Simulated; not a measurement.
# Elastic response of random rutile alloy of IrO2 and SiO2 (96 atoms), part 2 of 3

Aim: relax random rutile alloy of IrO2 and SiO2 (96 atoms), then change its volume and shape to read moduli from the stress.

Kohn-Sham DFT, revPBE, PAW (set soft_2), plane waves.

The cell: 20 Si, 64 O and 12 Ir. The main run has no spin polarisation. Spin–orbit coupling is left out.

So far. Step 2 (Single point at the start): The r.m.s. force at the start is 3.7 eV/Å. Step 3 (Cell and atoms relaxed): The relaxation converged after 9 steps, with a largest force component of 0.0057 eV/Å.

## Step 4: Single point at the relaxed geometry

One more single point at the end of the walk gives the fuller output and checks the residual forces.

The input, input.yaml:

```yaml
crystal:
  lattice:
    - [8.76806, 0.01684, -0.00036]
    - [0.01684, 8.80098, 0.00578]
    - [-0.00048, 0.00767, 11.5624]
  atoms:
    - { symbol: Si, position: [0.00132, 0.99106, 0.99312] }
    - { symbol: Si, position: [0.24863, 0.24545, 0.11382] }
    - { symbol: O, position: [0.15484, 0.15004, 0.99946] }
    - { symbol: O, position: [0.34217, 0.33365, 0.99845] }
    - { symbol: O, position: [0.09455, 0.40783, 0.12195] }
    - { symbol: O, position: [0.40705, 0.08851, 0.11937] }
    [... 84 atom lines left out ...]
    - { symbol: Si, position: [0.50492, 0.50207, 0.74992] }
    - { symbol: Si, position: [0.75467, 0.75213, 0.87732] }
    - { symbol: O, position: [0.66204, 0.64996, 0.75297] }
    - { symbol: O, position: [0.84869, 0.84028, 0.75646] }
    - { symbol: O, position: [0.59792, 0.89774, 0.87968] }
    - { symbol: O, position: [0.90475, 0.60483, 0.89225] }
kpoints:
  mp_grid: { grid: [2, 2, 1] }
hamiltonian:
  xc: revpbe
scf:
  occupations: { method: fermi_dirac, width: 0.05 }
output:
  forces: true
  stress: true
  populations: true
  dos:
    method: { smearing: { sigma: 0.08 } }
    de: 0.1
    projected: { site_lists: { Ir: [Ir], O: [O], Si: [Si] } }
  eigenvalues: true
  write_density: true
  write_potential: true
  volumetric_format: npy
  elf: true
```

Command:

```
$ dft run input.yaml --threads 4 --pin off --max-ram 15872MiB --backend cpu --events-out ev --progress --plain --runs-dir out
```

Numbers of over 12 decimals in the logs are rounded to 6 here.

The program printed:

```text
[...]
Crystal: 96 atoms, lattice volume = 892.238 Å³
Basis set: ecut = 420 eV, 17475 PW (Γ), exchange–correlation on 120×120×160 points (8 copies of the dense FFT grid, shifted against one another)
Bands: 430, of which v1, the nominal top of the filled ones, is band 334 counted from 1 (333 counted from 0)
Symmetry: 1 space group operations
[...]
k-points: 4
[...]
SCF iter   1: F=—  HF=-192508.344016 eV  |F-HF|=—  |Δ(HF+E_count)|=         —  Δρ=1.19e-2  dr2=1.72e0  ethr=1.77e-3  ⟨swp⟩=5.8  Hψ=6755  notcnv=0  defer=190
[...]
SCF iter  13: F=-192508.148115 eV  HF=-192508.148115 eV  |F-HF|=7.76e-8  |Δ(HF+E_count)|=   1.97e-8  Δρ=1.80e-6  dr2=9.98e-8  ethr=1.50e-11  ⟨swp⟩=16.0  Hψ=14707  notcnv=0
SCF 1 converged in 13 iterations: F = -192508.148115 eV  dr2 = 9.98e-8
[...]
SCF converged after 13 iterations
Free energy (F): -192508.148115 eV
[...]
Internal energy: -192507.927721 eV  (E = F + TS)
E sigma→0 (E₀):  -192508.037918 eV
Entropy (-TS):   -0.220394 eV (-2.296 meV/atom)
Fermi energy:    12.028205 eV
[...]
--- Forces (eV/Å), atoms counted from 1 ---
  atom   1  Si    -0.00082159    -0.00030831    -0.00011989
  atom   2  Si     0.00205372    -0.00009476     0.00436203
  atom   3  O     -0.00038774     0.00061742    -0.00056359
  atom   4  O     -0.00158644    -0.00193230    -0.00401409
  atom   5  O     -0.00175517    -0.00014717    -0.00015908
  atom   6  O     -0.00045942    -0.00003967     0.00033641
  atom   7  Ir     0.00026836     0.00420370    -0.00022961
  atom   8  Ir     0.00161729    -0.00370471    -0.00038463
  atom   9  O     -0.00036098     0.00137973    -0.00143711
  atom  10  O      0.00000403     0.00068685     0.00056824
  atom  11  O     -0.00102217     0.00089557    -0.00223861
  atom  12  O     -0.00184915     0.00009154    -0.00174396
  atom  13  Ir    -0.00231903    -0.00246187     0.00455813
  atom  14  Ir     0.00228888     0.00117774    -0.00117155
[...]
atom  95  O      0.00001436    -0.00089415     0.00008677
  atom  96  O     -0.00085859    -0.00039366     0.00255970
  max |Σ_I F_I| component: 1.15e-4 eV/Å
--- Stress (GPa, compression-positive) ---
        0.018835       0.003916      -0.001626
        0.003916       0.029045       0.000571
       -0.001626       0.000571       0.012737
  P = ⅓ Tr σ = 0.0202 GPa (0.202 kbar)
--- Band table (eV) ---
[...]
--- Löwdin populations: 96 sites ---
  site symbol       q [e]
     0     Si      2.3948
     1     Si      2.4064
     2      O      6.7174
[...]
95      O      6.6820
  spilling = 0.007836 (of n_electrons = 668.000000)
```

Elapsed: 1.8 min, on 4 threads of Arm Neoverse V1, shared host; peak memory 6.3 GiB; 6.7 min of CPU time.

Numbers from this run:

- free energy: -192508.1481 eV
- free energy per atom: -2005.2932 eV/atom
- SCF cycles: 13
- pressure: 0.02021 GPa
- r.m.s. force component: 0.00164 eV/Å
- longest force: 0.00665 eV/Å
- Fermi energy: 12.03 eV
- levels partly filled by over 2 per cent: 21
- spilling of the projection: 0.007836

Löwdin charges by element (they lack the spilled electrons, 0.055 e an atom on average):

```
element  coordination  atoms  mean charge (e)  spread   least    most
     Ir           all     12             1.43  0.0187    1.40    1.46
      O           all     64           -0.683  0.0381  -0.720  -0.545
     Si           all     20             1.59  0.0075    1.58    1.61
```

Charge against the make-up of the first shell:

```
Ir neighbours of O  atoms  mean charge (e)
                 0     18           -0.715
                 1     24           -0.696
                 2     18           -0.657
                 3      4           -0.575
```

Density of states as counts of states in windows of 1 eV (from the Fermi level), total and the larger projections:

```
from (eV)  to (eV)  total   O p  Ir d
      -14      -12    0.0   0.0   0.0
      -12      -11    0.5   0.3   0.0
      -11      -10   14.5   8.9   0.8
      -10       -9   21.8  13.8   2.1
       -9       -8   34.9  23.2   5.9
       -8       -7   45.6  31.6   7.0
       -7       -6   50.7  37.0   6.7
       -6       -5   49.8  38.9   5.9
       -5       -4   61.4  51.6   6.0
       -4       -3   54.6  47.3   5.2
       -3       -2   45.1  40.4   3.4
       -2       -1   36.9  13.9  21.8
       -1        0   29.5  11.3  17.4
        0        1   10.8   4.6   5.9
        1        2    0.0   0.0   0.0
        2        3   21.4   5.5  12.1
        3        4   22.6   7.7  11.1
        4        5    7.7   2.5   2.7
```

The curve was stored every 0.100 eV, coarse against its broadening of 0.08 eV, so these counts are rough.

Between -26 and -14 eV lie 128 more states.

The stored curve holds about 573 of the 668 electrons; the rest, give or take the few that broadening carries across the Fermi level, lie in deeper levels below its range.

The levels nearest the highest filled one (over half full), pooled over k-points and spins:

```
level less the highest filled one (eV)  occupation
                               -0.0548        1.64
                                -0.043        1.57
                               -0.0288        1.47
                               -0.0045        1.26
                               -0.0017        1.23
                                     0        1.21
                                0.0348       0.871
                                  0.09       0.407
                                 0.102       0.332
                                 0.104       0.323
                                 0.114       0.274
                                 0.141        0.17
```

Valence density in the ab plane at fractional z = 0.001, with atoms of Si and O and Ir within 0.2 Å of it. It is the smooth field of the valence electrons, not physical close to the nuclei.

Ten even steps from '_' (0.0 e/Å³) to '@' (8.8 e/Å³), each cell a mean:
```
__________________________________________________
________________....____________________......____
______________..====::________________..--++--..__
______________::####--________________..++##++..__
______________..====::__________________--==--____
________________....______________________..______
______..::..__________________..--::..____________
____..++##--..________________--##**::____________
____..++##==..________________::**++::____________
____..::--..__________..::......::..______________
____________________..==##**::____________________
____________________::##@@@@++..__________________
____________________..++%%%%==..__________________
______________________..==--..____________....____
______________..----..__________________--++--..__
______________--##**::________________..==##==..__
______________::++++..__________________::--::____
________________....______________________________
______..::..__________________..::..______________
____::++**--________________..==++--..____________
____::**##--________________..==**==..____________
____..::--..________________..::--..______________
__________________________________________________
__________________________________________________
```
Columns run along a (8.8 Å), rows up along b (8.8 Å). Atoms in or near the plane, at fractional coordinates: Si at (0.00, 0.99), O at (0.15, 0.15), O at (0.34, 0.33), Si at (0.00, 0.50), O at (0.16, 0.65), O at (0.35, 0.84), Si at (0.50, 0.00), O at (0.65, 0.15), O at (0.85, 0.35), Ir at (0.50, 0.50), O at (0.66, 0.66), O at (0.85, 0.85).

ELF in the ab plane at fractional z = 0.001, with atoms of Si and O and Ir within 0.2 Å of it. It is the smooth field of the valence electrons, not physical close to the nuclei.

Values, 13 rows by 16 columns, each cell a mean:
```
0.15 0.21 0.10 0.03 0.29 0.53 0.58 0.34 0.14 0.18 0.08 0.04 0.37 0.57 0.58 0.32
0.15 0.14 0.06 0.10 0.71 0.66 0.76 0.61 0.15 0.10 0.04 0.14 0.75 0.62 0.76 0.58
0.03 0.07 0.15 0.14 0.50 0.66 0.78 0.50 0.04 0.10 0.22 0.16 0.49 0.67 0.78 0.43
0.10 0.60 0.74 0.60 0.23 0.28 0.29 0.09 0.11 0.65 0.75 0.61 0.23 0.25 0.23 0.06
0.25 0.78 0.58 0.71 0.48 0.05 0.10 0.24 0.24 0.65 0.60 0.74 0.45 0.04 0.06 0.10
0.22 0.63 0.70 0.67 0.23 0.09 0.36 0.63 0.56 0.32 0.51 0.56 0.16 0.04 0.16 0.19
0.18 0.18 0.14 0.06 0.06 0.16 0.39 0.61 0.56 0.61 0.24 0.05 0.10 0.23 0.31 0.18
0.17 0.18 0.07 0.07 0.57 0.71 0.51 0.32 0.58 0.39 0.13 0.08 0.63 0.78 0.79 0.51
0.07 0.05 0.04 0.18 0.73 0.52 0.75 0.40 0.14 0.08 0.04 0.13 0.63 0.62 0.77 0.50
0.05 0.32 0.46 0.28 0.36 0.66 0.68 0.24 0.07 0.34 0.41 0.22 0.24 0.50 0.53 0.19
0.23 0.78 0.61 0.68 0.29 0.11 0.08 0.03 0.30 0.79 0.65 0.65 0.20 0.07 0.04 0.03
0.31 0.78 0.72 0.79 0.34 0.04 0.09 0.15 0.37 0.80 0.73 0.77 0.21 0.04 0.11 0.17
0.18 0.40 0.42 0.31 0.06 0.05 0.16 0.13 0.21 0.43 0.43 0.27 0.04 0.05 0.17 0.16
```
Columns run along a (8.8 Å), rows up along b (8.8 Å). Atoms in or near the plane, at fractional coordinates: Si at (0.00, 0.99), O at (0.15, 0.15), O at (0.34, 0.33), Si at (0.00, 0.50), O at (0.16, 0.65), O at (0.35, 0.84), Si at (0.50, 0.00), O at (0.65, 0.15), O at (0.85, 0.35), Ir at (0.50, 0.50), O at (0.66, 0.66), O at (0.85, 0.85).

21 levels are partly filled, by over 2 % (on the run's k-points): no clear gap opens at this level. Mean Löwdin charges: Ir +1.43, O -0.68, Si +1.59 e (they miss 0.78 % of the electrons, so they add up to more than the cell's charge). The charge on O changes by +0.037 e for each Ir neighbour that takes the place of another kind, on average. Within 0.4 eV of the Fermi level the largest share is Ir d (55 % of the projected weight).

## Step 5: Volume -3 %

The relaxed cell is scaled evenly and the atoms are relaxed again; the stress at the end gives one point of P(V).

input.yaml, the sections that differ from step 4:

```yaml
crystal:
  lattice:
    - [8.67949, 0.01667, -0.00036]
    - [0.01667, 8.71208, 0.00572]
    - [-0.00048, 0.00759, 11.4456]
  atoms:
    [... the 96 atom lines of step 4 ...]
output:
  forces: true
  eigenvalues: true
  stress: true
relax:
  f_tol: 0.05
  max_steps: 70
# kpoints, hamiltonian, scf: as in step 4
```

The program printed:

```text
Warning: output.stress: scf.convergence.dr2_threshold = 1e-7 eV (the SCF's general default) is looser than the 9.6e-9 eV advised for a printed stress (1e-10 eV for each atom of the cell: 96). What an SCF threshold leaves in a stress goes as its square root, and in the free energy as the threshold itself, and one threshold admits the most on a small cell: [...]
[...]
Crystal: 96 atoms, lattice volume = 865.472 Å³
Basis set: ecut = 420 eV, 16897 PW (Γ), exchange–correlation on 120×120×160 points (8 copies of the dense FFT grid, shifted against one another)
Bands: 430, of which v1, the nominal top of the filled ones, is band 334 counted from 1 (333 counted from 0)
Symmetry: 1 space group operations
[...]
k-points: 4
[...]
SCF iter   1: F=—  HF=-192507.601661 eV  |F-HF|=—  |Δ(HF+E_count)|=         —  Δρ=1.19e-2  dr2=1.71e0  ethr=1.77e-3  ⟨swp⟩=6.0  Hψ=7126  notcnv=0  defer=92
[...]
SCF iter   8: F=—  HF=-192507.409545 eV  |F-HF|=—  |Δ(HF+E_count)|=   5.51e-5  Δρ=6.93e-5  dr2=1.41e-4  ethr=9.09e-8  ⟨swp⟩=2.8  Hψ=2200  notcnv=0  defer=332
SCF iter   9: F=-192507.409512 eV  HF=-192507.409535 eV  |F-HF|=2.21e-5  |Δ(HF+E_count)|=   1.02e-5  Δρ=2.67e-5  dr2=2.75e-5  ethr=9.36e-9  ⟨swp⟩=12.0  Hψ=8745  notcnv=0
SCF 1 converged in 9 iterations: F = -192507.409512 eV  dr2 = 2.75e-5
[...]
relax step   1: F+E_penalty+E_count = -192507.40951242 eV  Δ(F+E_penalty+E_count) = +0.000e0 eV  max|allowed force component| = 2.457e-1 eV/Å  Δτ_max = 0.0000 Å  (9 SCF iters, dr2 threshold 6.25e-5 eV, accepted)
[...]
relax step   2: F+E_penalty+E_count = -192507.44082986 eV  Δ(F+E_penalty+E_count) = -3.132e-2 eV  max|allowed force component| = 1.472e-1 eV/Å  Δτ_max = 0.0075 Å  (7 SCF iters, dr2 threshold 3.77e-6 eV, accepted)
[...]
relax step   3: F+E_penalty+E_count = -192507.45724454 eV  Δ(F+E_penalty+E_count) = -1.641e-2 eV  max|allowed force component| = 5.523e-2 eV/Å  Δτ_max = 0.0084 Å  (9 SCF iters, accepted)
[...]
relax step   4: F+E_penalty+E_count = -192507.45895671 eV  Δ(F+E_penalty+E_count) = -1.712e-3 eV  max|allowed force component| = 4.398e-2 eV/Å  Δτ_max = 0.0037 Å  (8 SCF iters, accepted)
SCF converged after 8 iterations
Free energy (F): -192507.458957 eV
[...]
Internal energy: -192507.248351 eV  (E = F + TS)
E sigma→0 (E₀):  -192507.353654 eV
Entropy (-TS):   -0.210606 eV (-2.194 meV/atom)
Fermi energy:    12.617565 eV
[...]
Σ components = -192507.458957   (vs F -192507.458957, Δ=0.00e0)
--- Forces (eV/Å), atoms counted from 1 ---
  atom   1  Si     0.03943999     0.03090356     0.01245088
  atom   2  Si    -0.00053580     0.02170855     0.00939593
  atom   3  O     -0.01640460    -0.01176358    -0.00089943
  atom   4  O     -0.01524167    -0.00748863    -0.00137808
[...]
atom  96  O      0.01013132    -0.00699324    -0.00638431
  max |Σ_I F_I| component: 6.61e-5 eV/Å
--- Stress (GPa, compression-positive) ---
        7.545305      -0.003527      -0.005105
       -0.003527       7.667901       0.025937
       -0.005105       0.025937       9.876140
  P = ⅓ Tr σ = 8.3631 GPa (83.631 kbar)
--- Band table (eV) ---
[...]
--- Relaxed structure (4 steps of the walk, 4 accepted, 0 SCFs on fresh bases) ---
  F+E_penalty+E_count = -192507.45895671 eV   max|allowed force component| = 4.398e-2 eV/Å
  atoms:
    - { symbol: Si, position: [0.00171356, 0.991243, 0.993143] }
    - { symbol: Si, position: [0.248420, 0.245355, 0.113740] }
    - { symbol: O, position: [0.153670, 0.148874, 0.999368] }
    - { symbol: O, position: [0.342657, 0.333357, 0.998340] }
[...]
- { symbol: O, position: [0.904364, 0.605755, 0.892423] }
```

Run time: 3.7 min. Hardware: 4 threads; peak memory 6.2 GiB; 14 min of CPU time.

The program notes that the SCF threshold is loose for the stress.

The relaxation converged after 4 steps, 0.0494 eV below its start, with a largest force component of 0.044 eV/Å.

Volume -3 %: the energy stands 0.689 eV above that of the reference, at a pressure of 8.36 GPa.

## Step 6: Volume +3 %

The relaxed cell is scaled to another volume.

input.yaml, the sections that differ from step 5:

```yaml
crystal:
  lattice:
    - [8.85488, 0.01701, -0.00036]
    - [0.01701, 8.88812, 0.00584]
    - [-0.00048, 0.00775, 11.67689]
  atoms:
    [... the 96 atom lines of step 4 ...]
# kpoints, hamiltonian, scf, output, relax: as in step 5
```

The program printed:

```text
[...]
Crystal: 96 atoms, lattice volume = 919.005 Å³
Basis set: ecut = 420 eV, 17971 PW (Γ), exchange–correlation on 120×120×160 points (8 copies of the dense FFT grid, shifted against one another)
Bands: 430, of which v1, the nominal top of the filled ones, is band 334 counted from 1 (333 counted from 0)
Symmetry: 1 space group operations
[...]
k-points: 4
[...]
SCF iter   1: F=—  HF=-192507.713379 eV  |F-HF|=—  |Δ(HF+E_count)|=         —  Δρ=1.19e-2  dr2=1.78e0  ethr=1.77e-3  ⟨swp⟩=5.8  Hψ=6559  notcnv=0  defer=290
[...]
SCF iter   8: F=—  HF=-192507.500714 eV  |F-HF|=—  |Δ(HF+E_count)|=   5.47e-5  Δρ=7.70e-5  dr2=2.03e-4  ethr=9.98e-8  ⟨swp⟩=2.5  Hψ=2464  notcnv=0  defer=331
SCF iter   9: F=-192507.500667 eV  HF=-192507.500699 eV  |F-HF|=3.19e-5  |Δ(HF+E_count)|=   1.48e-5  Δρ=2.90e-5  dr2=3.91e-5  ethr=9.36e-9  ⟨swp⟩=12.0  Hψ=8787  notcnv=0
SCF 1 converged in 9 iterations: F = -192507.500667 eV  dr2 = 3.91e-5
[...]
relax step   1: F+E_penalty+E_count = -192507.50066713 eV  Δ(F+E_penalty+E_count) = +0.000e0 eV  max|allowed force component| = 2.168e-1 eV/Å  Δτ_max = 0.0000 Å  (9 SCF iters, dr2 threshold 6.25e-5 eV, accepted)
[...]
relax step   2: F+E_penalty+E_count = -192507.52884074 eV  Δ(F+E_penalty+E_count) = -2.817e-2 eV  max|allowed force component| = 1.294e-1 eV/Å  Δτ_max = 0.0076 Å  (7 SCF iters, dr2 threshold 2.94e-6 eV, accepted)
[...]
relax step   3: F+E_penalty+E_count = -192507.54547590 eV  Δ(F+E_penalty+E_count) = -1.664e-2 eV  max|allowed force component| = 5.443e-2 eV/Å  Δτ_max = 0.0085 Å  (9 SCF iters, accepted)
relax step   4: F+E_penalty+E_count = -192507.54274888 eV  Δ(F+E_penalty+E_count) = +2.727e-3 eV  max|allowed force component| = 1.091e-1 eV/Å  Δτ_max = 0.0260 Å  (10 SCF iters, rejected (line search))
[...]
relax step   5: F+E_penalty+E_count = -192507.54957177 eV  Δ(F+E_penalty+E_count) = -4.096e-3 eV  max|allowed force component| = 4.355e-2 eV/Å  Δτ_max = 0.0127 Å  (10 SCF iters, accepted)
SCF converged after 10 iterations
Free energy (F): -192507.549572 eV
[...]
Internal energy: -192507.319400 eV  (E = F + TS)
E sigma→0 (E₀):  -192507.434486 eV
Entropy (-TS):   -0.230172 eV (-2.398 meV/atom)
Fermi energy:    11.471087 eV
[...]
Σ components = -192507.549572   (vs F -192507.549572, Δ=0.00e0)
--- Forces (eV/Å), atoms counted from 1 ---
  atom   1  Si    -0.01968744    -0.03046048     0.00009784
  atom   2  Si     0.01166330    -0.01956838    -0.01030648
  atom   3  O      0.01229104     0.00690172    -0.00088340
  atom   4  O      0.00890235     0.00793650     0.00787086
[...]
atom  96  O     -0.01681125     0.00075078     0.00671117
  max |Σ_I F_I| component: 2.19e-5 eV/Å
--- Stress (GPa, compression-positive) ---
       -6.143176       0.022902       0.009650
        0.022902      -6.225142      -0.013195
        0.009650      -0.013195      -8.530645
  P = ⅓ Tr σ = -6.9663 GPa (-69.663 kbar)
--- Band table (eV) ---
[...]
--- Relaxed structure (5 steps of the walk, 4 accepted, 0 SCFs on fresh bases) ---
  F+E_penalty+E_count = -192507.54957177 eV   max|allowed force component| = 4.355e-2 eV/Å
  atoms:
    - { symbol: Si, position: [0.000303539, 0.990260, 0.992911] }
    - { symbol: Si, position: [0.248989, 0.245388, 0.113808] }
    - { symbol: O, position: [0.156251, 0.151590, 0.999527] }
    - { symbol: O, position: [0.341839, 0.334032, 0.998490] }
[...]
- { symbol: O, position: [0.905334, 0.604119, 0.892140] }
```

Run time: 4.9 min. Hardware: 4 threads; peak memory 6.6 GiB; 19 min of CPU time.

The relaxation converged after 5 steps, 0.0489 eV below its start, with a largest force component of 0.044 eV/Å.

Volume +3 %: the energy stands 0.599 eV above that of the reference, at a pressure of -6.97 GPa.

## Step 7: Volume -6 %

The relaxed cell is scaled to another volume.

Input and log are left out; they have the form of those shown for this kind of step.

Run time: 4.4 min. Hardware: 4 threads of Arm Neoverse V1, shared host; peak memory 6.1 GiB.

The relaxation converged after 5 steps, 0.204 eV below its start, with a largest force component of 0.046 eV/Å.

Volume -6 %: the energy stands 2.88 eV above that of the reference, at a pressure of 18.3 GPa.

## Step 8: Volume +6 %

The relaxed cell is scaled to another volume.

Input and log are left out; they have the form of those shown for this kind of step.

The job ended after 10 min (4 threads of Arm Neoverse V1, shared host; peak memory 6.8 GiB).

The relaxation converged after 10 steps, 0.297 eV below its start, with a largest force component of 0.020 eV/Å.

Volume +6 %: the energy stands 2.16 eV above that of the reference, at a pressure of -11.7 GPa.

## Step 9: Volume -10 %

The relaxed cell is scaled to another volume.

Input and log are left out; they have the form of those shown for this kind of step.

Run time: 5.8 min. Hardware: 4 threads of Arm Neoverse V1, shared host; peak memory 5.9 GiB.

The relaxation converged after 7 steps, 0.591 eV below its start, with a largest force component of 0.0089 eV/Å.

Volume -10 %: the energy stands 8.68 eV above that of the reference, at a pressure of 34.4 GPa.

(Continued in part 3 of 3.)

[Logs are printed without paths, hosts, clocks, repeated set-up lines and the standing remarks that a program may print on its own settings, such as how far it seeks lower states.]

[Hosts, paths, dates, database ids (printed as entryN), source tags and the programs' standing remarks are cut or masked in the printed files.]
